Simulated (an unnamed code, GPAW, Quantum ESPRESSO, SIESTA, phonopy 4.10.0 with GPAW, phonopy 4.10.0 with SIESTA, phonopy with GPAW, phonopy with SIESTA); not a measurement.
**Ag3HS (Pm-3m): modes at Γ in several programs**

Is this structure of Ag3HS (Pm-3m) stable at the zone centre, and do the programs agree?

Calculated with GPAW 26.7.0; DFT PBE, scalar-relativistic, plane waves, GPAW PAW setups (first level).

Most raw output is cut from this account.

The structure was built from a prototype and need not be the compound's stable phase.

### Step 1. The structure

Symmetry: Pm-3m, No. 221, cubic system. Conventional cell: a = 5.681 Å, b = 5.681 Å, c = 5.681 Å, α = 90.00°, β = 90.00°, γ = 90.00°. H has 12 Ag at 4.02 Å nearest. S has 6 Ag at 2.84 Å nearest. Nearest to Ag lie 2 S at 2.84 Å. Farther neighbours and most contacts between anions are not listed.

### Step 2. A first look

A cheap run with smearing and empty bands tells whether the crystal has a gap, which sets the smearing width and the k meshes later on.

This step: DFT PBE, scalar-relativistic, plane waves, PAW; PAW set soft_1 (unnamed code).

input.yaml

```yaml
crystal:
  lattice:
    - [5.681, 0.0, 0.0]
    - [0.0, 5.681, 0.0]
    - [0.0, 0.0, 5.681]
  atoms:
    - { symbol: H, position: [0.0, 0.0, 0.0] }
    - { symbol: S, position: [0.5, 0.5, 0.5] }
    - { symbol: Ag, position: [0.5, 0.5, 0.0] }
    - { symbol: Ag, position: [0.5, 0.0, 0.5] }
    - { symbol: Ag, position: [0.0, 0.5, 0.5] }
kpoints:
  mp_grid: { grid: [4, 4, 4] }
hamiltonian:
  xc: pbe
  pseudopotentials: { kind: paw, paw: { folder: soft_1 } }
scf:
  occupations: { method: gaussian, width: 0.1 }
output:
  forces: true
  stress: true
  eigenvalues: true
```

Command:

```console
> dft run input.yaml --threads 2 --pin off --max-ram 5120MiB --backend cpu --events-out ev --progress --plain --runs-dir out
```

Run time: 3.3 s. Hardware: 2 threads of Arm Neoverse V2, shared host; peak memory 0.41 GiB.

Worked out from the results:

```
pressure          : -5.856 GPa
volume per atom   : 36.67 Å³
gap on the k-mesh : 0 eV
```

No gap opens on this mesh, so smearing is kept; the start stands at -5.9 GPa.

### Step 3. The level's own cell, Quantum ESPRESSO PBE

A level has its own equilibrium cell, which is sought here; levels that aren't relaxed below take the first one's cell. Plane waves with SSSP efficiency potentials: the basis doesn't move with the atoms and converges with the cutoff.

This step: DFT PBE, scalar-relativistic, plane waves, SSSP efficiency pseudopotentials (Quantum ESPRESSO 7.5).

relax.py

```python
import os
import numpy as np
from ase.io import read, write
from ase.calculators.espresso import Espresso, EspressoProfile
from ase.constraints import FixSymmetry
from ase.optimize import BFGS
from ase.filters import FrechetCellFilter

def calculator(label):
    return Espresso(profile=EspressoProfile(command='mpirun -n 2 pw.x -nk 2', pseudo_dir=os.path.abspath('pseudo')), directory=label,
                    pseudopotentials={'H': 'H.upf', 'S': 'S.upf', 'Ag': 'Ag.upf'}, kpts=(6, 6, 6),
                    input_data=dict(ecutwfc=61.0, ecutrho=488.0, occupations='smearing', smearing='fd', degauss=0.00735, conv_thr=1e-10,
                                    mixing_beta=0.7, electron_maxstep=200, tprnfor=True, tstress=True))

atoms = read('POSCAR')
atoms.set_constraint(FixSymmetry(atoms, symprec=1e-3))
atoms.calc = calculator('relax')
opt = BFGS(FrechetCellFilter(atoms), trajectory='relax.traj')
if not opt.run(fmax=0.002, steps=80):
    raise RuntimeError('relaxation not converged')
print('cell', atoms.cell.cellpar().round(4), 'volume per atom', round(atoms.get_volume() / len(atoms), 4))
```

POSCAR

```
H  S  Ag
 1.0000000000000000
     5.6810000000000000    0.0000000000000000    0.0000000000000000
     0.0000000000000000    5.6810000000000000    0.0000000000000000
     0.0000000000000000    0.0000000000000000    5.6810000000000000
 H   S   Ag 
   1   1   3
Direct
  0.0000000000000000  0.0000000000000000  0.0000000000000000
  0.5000000000000000  0.5000000000000000  0.5000000000000000
  0.5000000000000000  0.5000000000000000  0.0000000000000000
  0.5000000000000000  0.0000000000000000  0.5000000000000000
  0.0000000000000000  0.5000000000000000  0.5000000000000000
```

Command:

```console
> python relax.py
```

The run was cut off at its time limit.

The time allotted to this level ran out, so this level gives no phonons.

### Step 4. Relaxing the cell, GPAW PBE

A level has its own equilibrium cell, which is sought here; levels that aren't relaxed below take the first one's cell. Plane waves don't move with the atoms and converge with the cutoff; the PAW setups add fixed atomic parts.

This step: DFT PBE, scalar-relativistic, plane waves, GPAW PAW setups (GPAW 26.7.0).

relax.py

```python
import os
import numpy as np
from ase.io import read, write
from gpaw import GPAW, PW, FermiDirac
from ase.constraints import FixSymmetry
from ase.optimize import BFGS
from ase.filters import FrechetCellFilter

def calculator(label):
    return GPAW(mode=PW(850), xc='PBE', kpts={'size': (6, 6, 6), 'gamma': True}, occupations=FermiDirac(0.1),
                convergence={'forces': 1e-4, 'density': 1e-7}, maxiter=200, txt=label + '.txt')

atoms = read('POSCAR')
atoms.set_constraint(FixSymmetry(atoms, symprec=1e-3))
atoms.calc = calculator('relax')
opt = BFGS(FrechetCellFilter(atoms), trajectory='relax.traj')
if not opt.run(fmax=0.002, steps=80):
    raise RuntimeError('relaxation not converged')
print('cell', atoms.cell.cellpar().round(4), 'volume per atom', round(atoms.get_volume() / len(atoms), 4))
```

POSCAR is that of step 3.

Command:

```console
> mpirun -n 2 gpaw python relax.py
```

The steps of the relaxation:

```csv
step,energy less that of the first step (eV),volume (Å³)
1,0.0000,183.35
2,-0.0755,181.27
3,-0.8276,160.77
4,-1.4637,142.59
5,-1.9118,126.47
6,-2.0712,112.17
7,-2.0721,113.20
8,-2.0721,113.03
```

```csv
cell as run,before,after,change
a (Å),5.681,4.835,-14.9 %
b (Å),5.681,4.835,-14.9 %
c (Å),5.681,4.835,-14.9 %
volume (Å³/atom),36.67,22.61,-38.4 %
```

The relaxed structure:

```cif
data_structure
_symmetry_space_group_name_H-M 'P 1'
_symmetry_Int_Tables_number 1
_cell_length_a 4.8350
_cell_length_b 4.8350
_cell_length_c 4.8350
_cell_angle_alpha 90.000
_cell_angle_beta 90.000
_cell_angle_gamma 90.000
_cell_volume 113.03
loop_
_atom_site_label
_atom_site_type_symbol
_atom_site_fract_x
_atom_site_fract_y
_atom_site_fract_z
_atom_site_occupancy
H1 H 0.00000 0.00000 0.00000 1
S2 S 0.50000 0.50000 0.50000 1
Ag3 Ag 0.50000 0.50000 0.00000 1
Ag4 Ag 0.50000 0.00000 0.50000 1
Ag5 Ag 0.00000 0.50000 0.50000 1
```

Numbers from this step:

| Property | Result |
| --- | --- |
| volume per atom | 22.61 Å³ |

The cutoff is raised for this step, since the stress converges more slowly than the forces and a low one would shrink the cell.

### Step 5. Displaced cells, GPAW PBE (own cell)

At the zone centre all cells move alike, so single atoms of the unit cell are moved, by 0.02 Å along the few directions that symmetry leaves unlike.

forces.py

```python
import os
import numpy as np
from ase.io import read, write
from gpaw import GPAW, PW, FermiDirac
from glob import glob
from ase.parallel import parprint, world

def calculator(label):
    return GPAW(mode=PW(650), xc='PBE', kpts={'size': (6, 6, 6), 'gamma': True}, occupations=FermiDirac(0.1),
                convergence={'forces': 1e-4, 'density': 1e-7}, maxiter=200, txt=label + '.txt')

forces = []
for name in sorted(glob('POSCAR-*')):
    atoms = read(name, format='vasp')
    atoms.calc = calculator(name.replace('POSCAR', 'disp'))
    forces.append(atoms.get_forces())
    parprint(name, 'energy', round(atoms.get_potential_energy(), 6), 'eV  largest force', round(float(abs(forces[-1]).max()), 5), 'eV/A', flush=True)
if world.rank == 0:
    np.save('forces.npy', np.array(forces))
```

POSCAR

```
H  S  Ag
 1.0000000000000000
     4.8350343999999978    0.0000000000000000    0.0000000000000000
     0.0000000000000000    4.8350343999999978    0.0000000000000000
     0.0000000000000000    0.0000000000000000    4.8350343999999978
 H   S   Ag 
   1   1   3
Direct
  0.0000000000000000  0.0000000000000000  0.0000000000000000
  0.5000000000000000  0.5000000000000000  0.5000000000000000
  0.5000000000000000  0.5000000000000000  0.0000000000000000
  0.5000000000000000  0.0000000000000000  0.5000000000000000
  0.0000000000000000  0.5000000000000000  0.5000000000000000
```

displace.py

```python
import phonopy
from phonopy.interface.calculator import read_crystal_structure, write_supercells_with_displacements

cell, info = read_crystal_structure('POSCAR', interface_mode='vasp')
ph = phonopy.Phonopy(cell, supercell_matrix=[1, 1, 1], primitive_matrix='P')
ph.generate_displacements(distance=0.02)
write_supercells_with_displacements('vasp', ph.supercell, ph.supercells_with_displacements)
ph.save('phonopy_disp.yaml')
print(len(ph.supercells_with_displacements), 'displaced supercells of', len(ph.supercell), 'atoms')
```

Command:

```console
> python displace.py
> mpirun -n 2 gpaw python forces.py
```

Worked out from the results:

```yaml
net_force_left_over_by_displaced_cell: 0, 0, 5.00e-5 eV/Å
```

The largest force components lie between 0.014 and 0.20 eV/Å. The forces are taken at 650 eV, well under the cutoff of the relaxation, so they carry a larger basis error.

### Step 6. Force constants by phonopy, GPAW PBE (own cell)

Forces over shifts give the constants, symmetry fills in the rest, and the drift of the forces is removed so that the acoustic modes vanish at Γ.

phonons.py

```python
import numpy as np
import phonopy

ph = phonopy.load('phonopy_disp.yaml', produce_fc=False, is_nac=False)
f = np.load('forces.npy')
ph.forces = f - f.mean(axis=1, keepdims=True)
ph.produce_force_constants()
ph.symmetrize_force_constants()
ph.run_qpoints([[0, 0, 0]])
print('THz', np.round(ph.qpoints.frequencies[0], 3))
ph.set_irreps([0, 0, 0], degeneracy_tolerance=0.05)
ph.show_irreps()
```

Command:

```console
> python phonons.py
```

Numbers from this step:

- highest optical zone-centre mode (no LO-TO term): 324.6 cm⁻¹
- lowest optical zone-centre mode: -443.3 cm⁻¹

No LO-TO term; unit eigenvectors of the mass-weighted matrix. Modes at Γ, with each element's share of the kinetic energy (negative means imaginary):

```csv
mode,frequency (cm⁻¹),symmetry,H %,S %,Ag %
1,-443.3,T1u,98,1,1
2,-443.3,T1u,98,1,1
3,-443.3,T1u,98,1,1
4,-72.4,T1u,1,17,82
5,-72.4,T1u,1,17,82
6,-72.4,T1u,1,17,82
7,-63.7,T2u,0,0,100
8,-63.7,T2u,0,0,100
9,-63.7,T2u,0,0,100
10,0.0,T1u,0,9,91
11,0.0,T1u,0,9,91
12,0.0,T1u,0,9,91
13,324.6,T1u,1,73,26
14,324.6,T1u,1,73,26
15,324.6,T1u,1,73,26
```

Displacements in mode 3 (-443.3 cm⁻¹), the largest set to 1:
```
H1   0.00 -0.07  1.00
S2   0.00  0.00  0.02
Ag3  0.00  0.00  0.00
Ag4  0.00  0.00 -0.01
Ag5  0.00  0.00 -0.01
```

Displacements in mode 15 (324.6 cm⁻¹), the largest set to 1:
```
H1  -0.01 -0.62 -0.34
S2   0.02  1.00  0.55
Ag3  0.00  0.02 -0.18
Ag4  0.00 -0.33  0.01
Ag5 -0.01  0.02  0.01
```

The lowest optical mode at Γ is imaginary, 443i cm⁻¹.

### Step 7. Relaxing the cell, SIESTA PBE DZP

A level has its own equilibrium cell, which is sought here; levels that aren't relaxed below take the first one's cell. Strictly confined atomic orbitals (DZP) keep the basis small; forces then carry an error of the basis and a ripple from the real-space grid.

This step: DFT PBE, numerical atomic orbitals (DZP), PseudoDojo norm-conserving pseudopotentials converted to PSML (SIESTA 5.4.2).

relax.py

```python
import os
import numpy as np
from ase.io import read, write
from ase.units import Rydberg
from ase.calculators.siesta import Siesta
from ase.calculators.siesta.parameters import Species
from ase.constraints import FixSymmetry
from ase.optimize import BFGS
from ase.filters import FrechetCellFilter

def calculator(label):
    return Siesta(label='siesta', directory=label, command='mpirun -n 2 siesta < PREFIX.fdf > PREFIX.out', xc='PBE', basis_set='DZP',
                  energy_shift=0.002 * Rydberg, mesh_cutoff=800 * Rydberg, spin='non-polarized', pseudo_path=os.path.abspath('pseudo'), symlink_pseudos=True,
                  species=[Species(symbol=e, basis_set='DZP', pseudopotential=e + '.psml') for e in ['H', 'S', 'Ag']],
                  fdf_arguments={'kgrid.MonkhorstPack': ['8 0 0 0.0', '0 8 0 0.0', '0 0 8 0.0'], 'SCF.DM.Tolerance': 1e-6, 'MaxSCFIterations': 200, 'SCF.MustConverge': True,
                                 'ElectronicTemperature': '0.1 eV', 'SCF.Mixer.Weight': 0.2, 'SCF.Mixer.History': 8, 'Diag.ParallelOverK': True,
                                 'Grid.CellSampling': ['0.5 0.5 0.0', '0.5 0.0 0.5', '0.0 0.5 0.5']})

atoms = read('POSCAR')
atoms.set_constraint(FixSymmetry(atoms, symprec=1e-3))
atoms.calc = calculator('relax')
opt = BFGS(FrechetCellFilter(atoms), trajectory='relax.traj')
if not opt.run(fmax=0.002, steps=80):
    raise RuntimeError('relaxation not converged')
print('cell', atoms.cell.cellpar().round(4), 'volume per atom', round(atoms.get_volume() / len(atoms), 4))
```

POSCAR is that of step 5.

Command:

```console
> python relax.py
```

The steps of the relaxation:

```csv
step,energy less that of the first step (eV),volume (Å³)
1,0.0000,113.03
2,-0.0012,113.19
3,-0.0118,116.15
4,-0.0118,116.34
```

```csv
"conventional cell, symmetrised",before,after,change
a (Å),4.835,4.882,+1.0 %
b (Å),4.835,4.882,+1.0 %
c (Å),4.835,4.882,+1.0 %
volume (Å³/atom),22.61,23.27,+2.9 %
```

The relaxed structure:

```
H S Ag
1.0
     4.88174    0.00000    0.00000
     0.00000    4.88174    0.00000
     0.00000    0.00000    4.88174
H S Ag
1 1 3
Direct
  0.00000 0.00000 0.00000
  0.50000 0.50000 0.50000
  0.50000 0.50000 0.00000
  0.50000 0.00000 0.50000
  0.00000 0.50000 0.50000
```

Numbers from this step:

```
volume per atom : 23.27 Å³
```

Its volume is 2.9 % above that of the first level.

### Step 8. Forces on displaced atoms, SIESTA PBE DZP (own cell)

forces.py

```python
import os
import numpy as np
from ase.io import read, write
from ase.units import Rydberg
from ase.calculators.siesta import Siesta
from ase.calculators.siesta.parameters import Species
from glob import glob

def calculator(label):
    return Siesta(label='siesta', directory=label, command='mpirun -n 2 siesta < PREFIX.fdf > PREFIX.out', xc='PBE', basis_set='DZP',
                  energy_shift=0.002 * Rydberg, mesh_cutoff=800 * Rydberg, spin='non-polarized', pseudo_path=os.path.abspath('pseudo'), symlink_pseudos=True,
                  species=[Species(symbol=e, basis_set='DZP', pseudopotential=e + '.psml') for e in ['H', 'S', 'Ag']],
                  fdf_arguments={'kgrid.MonkhorstPack': ['8 0 0 0.0', '0 8 0 0.0', '0 0 8 0.0'], 'SCF.DM.Tolerance': 1e-6, 'MaxSCFIterations': 200, 'SCF.MustConverge': True,
                                 'ElectronicTemperature': '0.1 eV', 'SCF.Mixer.Weight': 0.2, 'SCF.Mixer.History': 8, 'Diag.ParallelOverK': True,
                                 'Grid.CellSampling': ['0.5 0.5 0.0', '0.5 0.0 0.5', '0.0 0.5 0.5']})

forces = []
for name in sorted(glob('POSCAR-*')):
    atoms = read(name, format='vasp')
    atoms.calc = calculator(name.replace('POSCAR', 'disp'))
    forces.append(atoms.get_forces())
    print(name, 'energy', round(atoms.get_potential_energy(), 6), 'eV  largest force', round(float(abs(forces[-1]).max()), 5), 'eV/A', flush=True)
np.save('forces.npy', np.array(forces))
```

POSCAR

```
H  S  Ag
 1.0000000000000000
     4.8817430999999978    0.0000000000000000    0.0000000000000000
     0.0000000000000000    4.8817430999999978    0.0000000000000000
     0.0000000000000000    0.0000000000000000    4.8817430999999978
 H   S   Ag 
   1   1   3
Direct
  0.0000000000000000  0.0000000000000000  0.0000000000000000
  0.5000000000000000  0.5000000000000000  0.5000000000000000
  0.5000000000000000  0.5000000000000000  0.0000000000000000
  0.5000000000000000  0.0000000000000000  0.5000000000000000
  0.0000000000000000  0.5000000000000000  0.5000000000000000
```

displace.py is that of step 5.

Command:

```console
> python displace.py
> python forces.py
```

Worked out from the results:

- net force left over, by displaced cell: 1.00e-5, 6.00e-5, 4.00e-5 eV/Å

The largest force components lie between 0.015 and 0.20 eV/Å.

### Step 9. Force constants by phonopy, SIESTA PBE DZP (own cell)

phonons.py is that of step 6.

Command:

```console
> python phonons.py
```

Numbers from this step:

```yaml
highest_optical_zone_centre_mode_no_lo_to_term: 323.6 cm⁻¹
lowest_optical_zone_centre_mode: -447.7 cm⁻¹
```

No LO-TO term; unit eigenvectors of the mass-weighted matrix. Modes at Γ, with each element's share of the kinetic energy (negative means imaginary):

```csv
mode,frequency (cm⁻¹),symmetry,H %,S %,Ag %
1,-447.7,T1u,98,1,1
2,-447.7,T1u,98,1,1
3,-447.7,T1u,98,1,1
4,-69.6,T1u,1,17,82
5,-69.6,T1u,1,17,82
6,-69.6,T1u,1,17,82
7,-61.6,T2u,0,0,100
8,-61.6,T2u,0,0,100
9,-61.6,T2u,0,0,100
10,0.0,T1u,0,9,91
11,0.0,T1u,0,9,91
12,0.0,T1u,0,9,91
13,323.6,T1u,1,73,26
14,323.6,T1u,1,73,26
15,323.6,T1u,1,73,26
```

The highest optical mode goes from 324.6 cm⁻¹ in the first level to 323.6 cm⁻¹, in a cell 2.9 % larger.

### Step 10. The two compared: GPAW PBE 650 (own cell) and SIESTA PBE DZP (own cell)

Both runs label their modes, so like is set beside like.

Worked out from the results:

| Item | Value |
| --- | --- |
| root-mean-square difference | 2.83 cm⁻¹ |
| largest difference | 4.37 cm⁻¹ |

Optical modes, paired by symmetry label. Frequencies side by side, by row:

```csv
q (reciprocal lattice),mode,GPAW PBE 650 (own cell) (cm⁻¹),SIESTA PBE DZP (own cell) (cm⁻¹)
0 0 0,1,-443.3,-447.7
0 0 0,2,-443.3,-447.7
0 0 0,3,-443.3,-447.7
0 0 0,4,-72.43,-69.61
0 0 0,5,-72.43,-69.61
0 0 0,6,-72.43,-69.61
0 0 0,7,-63.67,-61.64
0 0 0,8,-63.67,-61.64
0 0 0,9,-63.67,-61.64
0 0 0,13,324.6,323.6
0 0 0,14,324.6,323.6
0 0 0,15,324.6,323.6
```

The largest difference on the solved modes is 4.4 cm⁻¹, 0.99 % of the first level's largest frequency in size, on a mode that goes from 443i to 448i cm⁻¹.

### Step 11. The ladder

Results are set side by side.

Optical modes at the zone centre, no LO-TO term. Levels:

```csv
level,volume (Å³/atom),highest (cm⁻¹),median (cm⁻¹),lowest optical (cm⁻¹),imaginary modes
GPAW PBE 650 (own cell),22.61,324.6,-68.1,-443.3,9
SIESTA PBE DZP (own cell),23.27,323.6,-65.6,-447.7,9
```

The highest mode spans 323.6 to 324.6 cm⁻¹ over the rows.

### Step 12. Summary of results

```yaml
space_group_after_relaxation: Pm-3m
highest_and_lowest_optical_mode_gpaw_pbe_650_own_cell: 325 and -443 cm⁻¹
highest_and_lowest_optical_mode_siesta_pbe_dzp_own_cell: 324 and -448 cm⁻¹
highest_optical_zone_centre_mode_no_lo_to_term_first_level: 324.6 cm⁻¹
```

With GPAW PBE the optical modes of Ag3HS at the zone centre run from 443i to 325 cm⁻¹, so the structure is a saddle point at this level. Each in its own relaxed cell, SIESTA PBE DZP misses GPAW PBE 650 by 0.64 % of its largest frequency in size (root mean square). Imaginary modes count as negative numbers here; near zero a small change of the force constants moves a frequency far, so these shares overstate differences in soft modes and another measure could rank the levels otherwise. The levels ran on unlike k meshes (6×6×6 and 8×8×8), which enters the differences in a metal. No phonons were obtained from Quantum ESPRESSO PBE. Every level has imaginary modes at the zone centre, so this structure is a saddle point. These are harmonic frequencies at zero temperature: anharmonic shifts and linewidths and thermal expansion are left out. In a metal the frequencies hang on the k mesh and the smearing, most of all near Kohn anomalies. The structure is a hypothetical one, built on a prototype. The electrons are smeared by 0.1 eV in the forces, which acts like an electron temperature; in a metal or semimetal, modes can move by several per cent with it and with the k mesh.

[Host names and launcher messages were left out of these logs when they were recorded.]

[Logs are printed without paths, hosts, clocks, repeated set-up lines and the standing remarks that a program may print on its own settings, such as how far it seeks lower states.]

[Hosts, paths, dates, database ids (printed as entryN), source tags and the programs' standing remarks are cut or masked in the printed files.]
